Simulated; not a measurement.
# Quasi-harmonic thermodynamics of YC (hypothetical, Fm-3m), part 3 of 4

How much does YC (hypothetical) expand with temperature? The crystal structure is hypothetical: it was made by swapping elements on a known structure type.

DFT PBEsol, scalar-relativistic, plane waves, PAW.

So far, principal linear expansion coefficients at 298 K (× 1e-6/K): step 5 (the quasi-harmonic study, q-mesh 2×2×2) 8.15.

## (6) Phonons on strained cells, q-mesh 4×4×4

The study relaxes the crystal at several strains, solves the phonons on some of them and minimises the free energy at each temperature (static energy, vibrations, the electrons in a metal, and PV under a set pressure); the q-mesh sets how far the force constants reach.

input.yaml

```yaml
crystal:
  lattice:
    - [0.0, 2.5163843632, 2.5163843632]
    - [2.5163843632, 0.0, 2.5163843632]
    - [2.5163843632, 2.5163843632, 0.0]
  atoms:
    - { symbol: "Y", position: [0.0, 0.0, 0.0] }
    - { symbol: C, position: [0.5, 0.5, 0.5] }
kpoints:
  mp_grid: { grid: [16, 16, 16] }
hamiltonian:
  xc: pbesol
scf:
  occupations: { method: methfessel_paxton, width: 0.15 }
output:
  eigenvalues: true
phonons:
  method: dfpt
  qmesh: [4, 4, 4]
  temperatures: { t_max: 1200.0, t_step: 50 }
  thermal_expansion: {}
```

The run is started by

```
dft run input.yaml --threads 4 --pin off --max-ram 8192MiB --backend cpu --events-out ev --progress --plain --runs-dir out
```

Numbers of over 12 decimals in the logs are rounded to 6 here.

The program printed:

```text
[...]
Crystal: 2 atoms, lattice volume = 31.868 Å³
Basis set: ecut = 487.2 eV, 749 PW (Γ), exchange–correlation on 54×54×54 points (8 copies of the dense FFT grid, shifted against one another)
Bands: 12, of which v1, the nominal top of the filled ones, is band 8 counted from 1 (7 counted from 0)
Symmetry: 48 space group operations
[...]
k-points: 145 of 4096
[...]
SCF iter   1: F=—  HF=-4041.780781 eV  |F-HF|=—  |Δ(HF+E_count)|=         —  Δρ=8.08e-3  dr2=2.71e-2  ethr=1.77e-3  ⟨swp⟩=5.1  Hψ=8875  notcnv=0
[...]
SCF iter   7: F=-4041.773722 eV  HF=-4041.773722 eV  |F-HF|=0.00e0  |Δ(HF+E_count)|=  4.67e-10  S|Δr|=    0.00e0  Δρ=1.04e-7  dr2=1.41e-12  ethr=1.00e-12  ⟨swp⟩=4.5  Hψ=8232  notcnv=0
SCF 1 converged in 7 iterations: F = -4041.773722 eV  dr2 = 1.41e-12
[...]
relax step   1: F+E_penalty+E_count = -4041.77372189 eV  Δ(F+E_penalty+E_count) = +0.000e0 eV  max|allowed force component| = 1.972e-29 eV/Å  Δτ_max = 0.0000 Å  (7 SCF iters, accepted)
SCF converged after 7 iterations
[...]
Free energy (F): -4041.773722 eV
[...]
Internal energy: -4041.774294 eV  (E = F + TS)
E sigma→0 (E₀):  -4041.773865 eV
Entropy (-TS):   0.000572 eV (0.286 meV/atom)
Fermi energy:    10.384442 eV
[...]
--- Stress (GPa, compression-positive) ---
       -0.000440      -0.000000      -0.000000
        0.000000      -0.000440      -0.000000
        0.000000      -0.000000      -0.000440
  P = ⅓ Tr σ = -0.0004 GPa (-0.004 kbar)
--- Band table (eV; the first three rows and the last of 145) ---
  k-point 0: bands = [... 4 lower, 0.9078, 12.0041, 12.0041, 12.0041, 13.7450, 13.7450, 13.7450, 15.4954]
  k-point 1: bands = [... 4 lower, 0.9833, 11.6623, 11.7839, 11.7839, 13.8602, 13.8602, 13.8737, 15.7654]
  k-point 2: bands = [... 4 lower, 1.2006, 10.9147, 11.2990, 11.2990, 14.0844, 14.1455, 14.1455, 16.4524]
  k-point 144: bands = [... 4 lower, 2.3906, 9.3776, 9.7169, 9.7169, 15.1064, 15.1064, 18.3098, 18.7732]
── thermal expansion: 3 new cells, 3 in all ──
thermal expansion: relaxation of cell 2
thermal expansion: relaxation of cell 3
── thermal expansion: 2 new cells, 5 in all ──
thermal expansion: relaxation of cell 4
thermal expansion: lower-state search of cell 4
thermal expansion: electrons of cell 4
thermal expansion: phonons of cell 4
thermal expansion: relaxation of cell 5
thermal expansion: electrons of cell 1
thermal expansion: electrons of cell 2
thermal expansion: electrons of cell 3
thermal expansion: electrons of cell 5
thermal expansion: phonons of cell 5
── thermal expansion: 5 new cells, 10 in all ──
thermal expansion: relaxation of cell 6
thermal expansion: relaxation of cell 7
thermal expansion: relaxation of cell 8
thermal expansion: relaxation of cell 9
thermal expansion: relaxation of cell 10
thermal expansion: electrons of cell 6
thermal expansion: electrons of cell 7
thermal expansion: electrons of cell 8
thermal expansion: electrons of cell 9
thermal expansion: electrons of cell 10
thermal expansion: phonons of cell 6
thermal expansion: phonons of cell 7
--- Relaxed structure (1 steps of the walk, 1 accepted, 0 SCFs on fresh bases) ---
  F+E_penalty+E_count = -4041.77372189 eV   max|allowed force component| = 1.972e-29 eV/Å
  atoms:
    - { symbol: Y, position: [0.0, 0.0, 0.0] }
    - { symbol: C, position: [0.500000, 0.500000, 0.500000] }
--- Thermal expansion: 10 cells in 3 rounds, 0 GPa ---
  no lower state was reached at cell 4; its state was not examined: fill_not_monotonic
  without vibrations: a 3.55870, b 3.55870, c 3.55870 Å, V 31.8684 Å³, B 133.26 GPa
  at 0 K: a 3.56423, b 3.56423, c 3.56423 Å, V 32.0171 Å³, B 130.29 GPa
  zero-point expansion: a +0.155, b +0.155, c +0.155, V +0.467 %
[...]
0.00    3.56423    3.56423    3.56423    32.0171 |    0.00    0.00    0.00    0.00 |   12.81 |     0.000     0.000 |   130.29   130.29
   150.00    3.56533    3.56533    3.56533    32.0467 |    5.02    5.02    5.02   15.06 |   19.58 |    32.529    32.444 |   128.98   129.32
   298.15    3.56878    3.56878    3.56878    32.1399 |    7.54    7.54    7.54   22.63 |       - |    45.386    45.014 |   125.90   126.94
   400.00    3.57167    3.57167    3.57167    32.2179 |    8.28    8.28    8.28   24.84 |   23.85 |    48.520    47.928 |   123.58   125.11
   550.00    3.57631    3.57631    3.57631    32.3438 |    9.02    9.02    9.02   27.05 |   25.20 |    51.069    50.128 |   120.04   122.29
   700.00    3.58132    3.58132    3.58132    32.4799 |    9.63    9.63    9.63   28.90 |   26.33 |    52.802    51.470 |   116.40   119.41
   850.00    3.58666    3.58666    3.58666    32.6255 |   10.24   10.24   10.24   30.71 |   27.38 |    54.288    52.513 |   112.67   116.47
  1000.00    3.59234    3.59234    3.59234    32.7807 |   10.86   10.86   10.86   32.59 |   28.41 |    55.720    53.438 |   108.85   113.49
  1150.00    3.59838    3.59838    3.59838    32.9462 |   11.54   11.54   11.54   34.61 |   29.45 |    57.168    54.301 |   104.93   110.47
  1200.00    3.60048    3.60048    3.60048    33.0039 |   11.77   11.77   11.77   35.32 |   29.81 |    57.659    54.577 |   103.61   109.46
[...]
vibrations' free energy: its fit passes through its cells
[...]
free energies summed between the sampled wave vectors
[...]
```

It took 31 min on 4 threads of Arm Neoverse V2, shared host; peak memory 4 GiB; 2 h of CPU time.

Numbers from this step:

* volume expansion coefficient at 298 K: 22.63 1e-6/K
* C_P at 298 K: 22.69 J/mol-atom/K
* entropy at 298 K: 25 J/mol-atom/K
* isothermal bulk modulus at 298 K: 125.9 GPa
* Grüneisen parameter at 298 K: 1.225
* volume at 298 K: 16.07 Å³/atom
* principal linear expansion coefficients at 298 K: 7.542, 7.542, 7.542 1e-6/K

Strained cells of the study; zero-point energy where phonons were solved; the pressures are stresses at a fixed cutoff and can carry an offset from the finite basis. Expansion cells, by row:

| cell | \|a\| (Å) | \|b\| (Å) | \|c\| (Å) | V (Å³/atom) | E - E_lowest (meV/atom) | pressure, compression positive (GPa) | gap (eV) | zero-point energy (meV/atom) |
| --- | --- | --- | --- | --- | --- | --- | --- | --- |
| 1 | 3.559 | 3.559 | 3.559 | 15.93 | 0 | -0.011 | - | - |
| 2 | 3.587 | 3.587 | 3.587 | 16.32 | 3.727 | -3.046 | - | - |
| 3 | 3.53 | 3.53 | 3.53 | 15.56 | 3.848 | 3.332 | - | - |
| 4 | 3.559 | 3.559 | 3.559 | 15.94 | 0 | -0.036 | - | 46.22 |
| 5 | 3.577 | 3.577 | 3.577 | 16.18 | 1.507 | -1.969 | - | 45.29 |
| 6 | 3.594 | 3.594 | 3.594 | 16.41 | 5.607 | -3.7 | - | 44.39 |
| 7 | 3.611 | 3.611 | 3.611 | 16.65 | 12.44 | -5.371 | - | 43.45 |
| 8 | 3.524 | 3.524 | 3.524 | 15.47 | 5.977 | 4.196 | - | - |
| 9 | 3.541 | 3.541 | 3.541 | 15.7 | 1.46 | 2.017 | - | - |
| 10 | 3.638 | 3.638 | 3.638 | 17.02 | 27.48 | -7.69 | - | - |

Quasi-harmonic; a, b, c are the run's own cell vectors. Expansion, by row:

| T (K) | a (Å) | b (Å) | c (Å) | alpha (deg) | beta (deg) | gamma (deg) | cell volume (Å³/cell) | alpha_a (1e-6/K) | alpha_b (1e-6/K) | alpha_c (1e-6/K) | alpha_V (1e-6/K) | C_P (J/mol-atom/K) | C_V (J/mol-atom/K) | S (J/mol-atom/K) | B_T (GPa) | B_S (GPa) | Grueneisen | extrapolation | fit error (1e-6/K) |
| --- | --- | --- | --- | --- | --- | --- | --- | --- | --- | --- | --- | --- | --- | --- | --- | --- | --- | --- | --- |
| 0 | 3.564 | 3.564 | 3.564 | 60 | 60 | 60 | 32.02 | 0 | 0 | 0 | 0 | 0 | 0 | 0 | 130.3 | 130.3 | - | 0 | 0 |
| 50 | 3.564 | 3.564 | 3.564 | 60 | 60 | 60 | 32.02 | 0.71 | 0.71 | 0.71 | 2.13 | 3.252 | 3.252 | 1.209 | 130.2 | 130.2 | 0.821 | 0 | 0 |
| 100 | 3.565 | 3.565 | 3.565 | 60 | 60 | 60 | 32.03 | 3.08 | 3.08 | 3.08 | 9.24 | 10.86 | 10.85 | 5.853 | 129.8 | 129.9 | 1.066 | 0 | 0 |
| 150 | 3.565 | 3.565 | 3.565 | 60 | 60 | 60 | 32.05 | 5.02 | 5.02 | 5.02 | 15.06 | 16.26 | 16.22 | 11.37 | 129 | 129.3 | 1.155 | 0 | 0 |
| 200 | 3.566 | 3.566 | 3.566 | 60 | 60 | 60 | 32.07 | 6.24 | 6.24 | 6.24 | 18.72 | 19.5 | 19.41 | 16.53 | 128 | 128.6 | 1.193 | 0 | 0 |
| 250 | 3.568 | 3.568 | 3.568 | 60 | 60 | 60 | 32.11 | 7.02 | 7.02 | 7.02 | 21.07 | 21.46 | 21.32 | 21.11 | 127 | 127.8 | 1.213 | 0 | 0 |
| 298.1 | 3.569 | 3.569 | 3.569 | 60 | 60 | 60 | 32.14 | 7.54 | 7.54 | 7.54 | 22.63 | 22.69 | 22.51 | 25 | 125.9 | 126.9 | 1.225 | 0 | 0.01 |
| 300 | 3.569 | 3.569 | 3.569 | 60 | 60 | 60 | 32.14 | 7.56 | 7.56 | 7.56 | 22.68 | 22.73 | 22.54 | 25.14 | 125.9 | 126.9 | 1.225 | 0 | 0.01 |
| 350 | 3.57 | 3.57 | 3.57 | 60 | 60 | 60 | 32.18 | 7.96 | 7.96 | 7.96 | 23.88 | 23.61 | 23.37 | 28.71 | 124.7 | 126 | 1.235 | 0 | 0.01 |
| 400 | 3.572 | 3.572 | 3.572 | 60 | 60 | 60 | 32.22 | 8.28 | 8.28 | 8.28 | 24.84 | 24.26 | 23.96 | 31.91 | 123.6 | 125.1 | 1.243 | 0 | 0.01 |
| 450 | 3.573 | 3.573 | 3.573 | 60 | 60 | 60 | 32.26 | 8.55 | 8.55 | 8.55 | 25.66 | 24.77 | 24.41 | 34.8 | 122.4 | 124.2 | 1.249 | 0 | 0.01 |
| 500 | 3.575 | 3.575 | 3.575 | 60 | 60 | 60 | 32.3 | 8.79 | 8.79 | 8.79 | 26.38 | 25.18 | 24.77 | 37.43 | 121.2 | 123.2 | 1.256 | 0 | 0.01 |
| 550 | 3.576 | 3.576 | 3.576 | 60 | 60 | 60 | 32.34 | 9.02 | 9.02 | 9.02 | 27.05 | 25.54 | 25.06 | 39.85 | 120 | 122.3 | 1.262 | 0 | 0.01 |
| 600 | 3.578 | 3.578 | 3.578 | 60 | 60 | 60 | 32.39 | 9.23 | 9.23 | 9.23 | 27.69 | 25.85 | 25.32 | 42.08 | 118.8 | 121.3 | 1.267 | 0 | 0.01 |
| 650 | 3.58 | 3.58 | 3.58 | 60 | 60 | 60 | 32.43 | 9.43 | 9.43 | 9.43 | 28.3 | 26.13 | 25.54 | 44.16 | 117.6 | 120.4 | 1.273 | 0 | 0.01 |
| 700 | 3.581 | 3.581 | 3.581 | 60 | 60 | 60 | 32.48 | 9.63 | 9.63 | 9.63 | 28.9 | 26.4 | 25.73 | 46.11 | 116.4 | 119.4 | 1.279 | 0 | 0.01 |
| 750 | 3.583 | 3.583 | 3.583 | 60 | 60 | 60 | 32.53 | 9.83 | 9.83 | 9.83 | 29.5 | 26.66 | 25.92 | 47.94 | 115.2 | 118.4 | 1.284 | 0 | 0.01 |
| 800 | 3.585 | 3.585 | 3.585 | 60 | 60 | 60 | 32.58 | 10.04 | 10.04 | 10.04 | 30.11 | 26.9 | 26.09 | 49.67 | 113.9 | 117.5 | 1.289 | 0 | 0.01 |
| 850 | 3.587 | 3.587 | 3.587 | 60 | 60 | 60 | 32.63 | 10.24 | 10.24 | 10.24 | 30.71 | 27.14 | 26.26 | 51.31 | 112.7 | 116.5 | 1.295 | 0 | 0.01 |
| 900 | 3.589 | 3.589 | 3.589 | 60 | 60 | 60 | 32.68 | 10.44 | 10.44 | 10.44 | 31.33 | 27.38 | 26.41 | 52.87 | 111.4 | 115.5 | 1.3 | 0 | 0.01 |
| 950 | 3.59 | 3.59 | 3.59 | 60 | 60 | 60 | 32.73 | 10.65 | 10.65 | 10.65 | 31.95 | 27.62 | 26.57 | 54.35 | 110.1 | 114.5 | 1.305 | 0 | 0.01 |
| 1000 | 3.592 | 3.592 | 3.592 | 60 | 60 | 60 | 32.78 | 10.86 | 10.86 | 10.86 | 32.59 | 27.86 | 26.72 | 55.77 | 108.8 | 113.5 | 1.31 | 0 | 0.01 |
| 1050 | 3.594 | 3.594 | 3.594 | 60 | 60 | 60 | 32.83 | 11.08 | 11.08 | 11.08 | 33.25 | 28.1 | 26.87 | 57.14 | 107.5 | 112.5 | 1.316 | 0 | 0.01 |
| 1100 | 3.596 | 3.596 | 3.596 | 60 | 60 | 60 | 32.89 | 11.31 | 11.31 | 11.31 | 33.92 | 28.34 | 27.01 | 58.45 | 106.2 | 111.5 | 1.321 | 0 | 0.02 |
| 1150 | 3.598 | 3.598 | 3.598 | 60 | 60 | 60 | 32.95 | 11.54 | 11.54 | 11.54 | 34.61 | 28.58 | 27.15 | 59.72 | 104.9 | 110.5 | 1.327 | 0 | 0.03 |
| 1200 | 3.6 | 3.6 | 3.6 | 60 | 60 | 60 | 33 | 11.77 | 11.77 | 11.77 | 35.32 | 28.83 | 27.29 | 60.94 | 103.6 | 109.5 | 1.333 | 0 | 0.03 |

The expansion coefficient by temperature; values in 1e-6/K:

| temperature (K) | volume | principal 1 |
| --- | --- | --- |
| 0 | 0 | 0 |
| 50 | 2.13 | 0.71 |
| 100 | 9.24 | 3.08 |
| 150 | 15.1 | 5.02 |
| 200 | 18.7 | 6.24 |
| 250 | 21.1 | 7.02 |
| 298 | 22.6 | 7.54 |
| 300 | 22.7 | 7.56 |
| 350 | 23.9 | 7.96 |
| 400 | 24.8 | 8.28 |
| 450 | 25.7 | 8.55 |
| 500 | 26.4 | 8.79 |
| 550 | 27.1 | 9.02 |
| 600 | 27.7 | 9.23 |
| 650 | 28.3 | 9.43 |
| 700 | 28.9 | 9.63 |
| 750 | 29.5 | 9.83 |
| 800 | 30.1 | 10.0 |
| 850 | 30.7 | 10.2 |
| 900 | 31.3 | 10.4 |
| 950 | 31.9 | 10.7 |
| 1000 | 32.6 | 10.9 |
| 1050 | 33.2 | 11.1 |
| 1100 | 33.9 | 11.3 |
| 1150 | 34.6 | 11.5 |
| 1200 | 35.3 | 11.8 |

Changing the q-mesh (2×2×2 → 4×4×4) takes the volume expansion at 298 K from 24.5 to 22.6 × 10⁻⁶/K and B_T from 126 to 126 GPa.

## (7) Relaxation under pressure

The study at pressure needs a start near its own equilibrium, so the cell is first relaxed to that pressure.

input.yaml, the sections that differ from step 6:

```yaml
output:
  forces: true
  stress: true
  eigenvalues: true
relax:
  adjacent_minimum: "off"
  f_tol: 0.001
  max_steps: 60
  cell: { stress_tol: 0.05, p_target: 10.0 }
# crystal, kpoints, hamiltonian, scf: as in step 6
# phonons: removed
```

The program printed:

```text
[...]
Crystal: 2 atoms, lattice volume = 31.868 Å³
Basis set: ecut = 420 eV, 609 PW (Γ), exchange–correlation on 48×48×48 points (8 copies of the dense FFT grid, shifted against one another)
Bands: 12, of which v1, the nominal top of the filled ones, is band 8 counted from 1 (7 counted from 0)
Symmetry: 48 space group operations
[...]
k-points: 145 of 4096
[...]
k-point 144: bands = [... 4 lower, 3.1887, 10.1658, 10.6492, 10.6492, 16.1652, 16.1652, 19.6859, 20.3006]
--- Relaxed structure (5 steps of the walk, 4 accepted, 2 SCFs on fresh bases) ---
[...]
cell:  # Å, volume = 29.8400 Å³
    - [0, 2.461819, 2.461819]
    - [2.461819, 0, 2.461819]
    - [2.461819, 2.461819, 0]
  atoms:
    - { symbol: Y, position: [0, 0, 0] }
    - { symbol: C, position: [0.5, 0.5, 0.5] }
[key lines of the parts left out:]
SCF converged after 3 iterations
Free energy (F): -4041.711219 eV
Fermi energy:    11.238313 eV
P = ⅓ Tr σ = 9.9982 GPa (99.982 kbar)
```

Elapsed: 5 s, on 4 threads; peak memory 0.37 GiB.

Relaxation path:

| step | energy less that of the first step (eV) | largest force component (eV/Å) | pressure (GPa) | volume (Å³) |
| --- | --- | --- | --- | --- |
| 1 | 0.0000 | 0.0000 | -0.01 | 31.87 |
| 2 | 0.3412 | 0.0000 | 27.82 | 27.35 |
| 3 | 0.0445 | 0.0000 | 8.70 | 30.08 |
| 4 | 0.0573 | 0.0000 | 9.97 | 29.86 |
| 5* | 0.0587 | 0.0000 | 9.89 | 29.86 |
| 6 | 0.0598 | 0.0000 | 10.00 | 29.84 |
| 7* | 0.0599 | 0.0000 | 10.00 | 29.84 |

Relaxation steps marked * repeat the geometry before them on a plane-wave basis chosen anew for their cell, so energy and pressure can jump there. Relaxation step 2 was tried and not accepted.

Forces are held to the 48 operations that the run works with; a distortion that breaks them can't arise in this run.

| conventional cell, symmetrised | before | after | change |
| --- | --- | --- | --- |
| a (Å) | 5.033 | 4.924 | -2.2 % |
| b (Å) | 5.033 | 4.924 | -2.2 % |
| c (Å) | 5.033 | 4.924 | -2.2 % |
| volume (Å³/atom) | 15.93 | 14.92 | -6.4 % |

Final coordinates:

```xyz
2
Lattice="0.0000 2.4618 2.4618 2.4618 0.0000 2.4618 2.4618 2.4618 0.0000" Properties=species:S:1:pos:R:3 pbc="T T T"
Y     0.0000    0.0000    0.0000
C     2.4618    2.4618    2.4618
```

Numbers from this step:

```yaml
pressure: 9.998 GPa
volume_per_atom: 14.92 Å³
```

[end of part 3 of 4]

[Logs are printed without paths, hosts, clocks, repeated set-up lines and the standing remarks that a program may print on its own settings, such as how far it seeks lower states.]

[Hosts, paths, dates, database ids (printed as entryN), source tags and the programs' standing remarks are cut or masked in the printed files.]

[A step with changed settings may run another functional than the one named; its input shows which.]
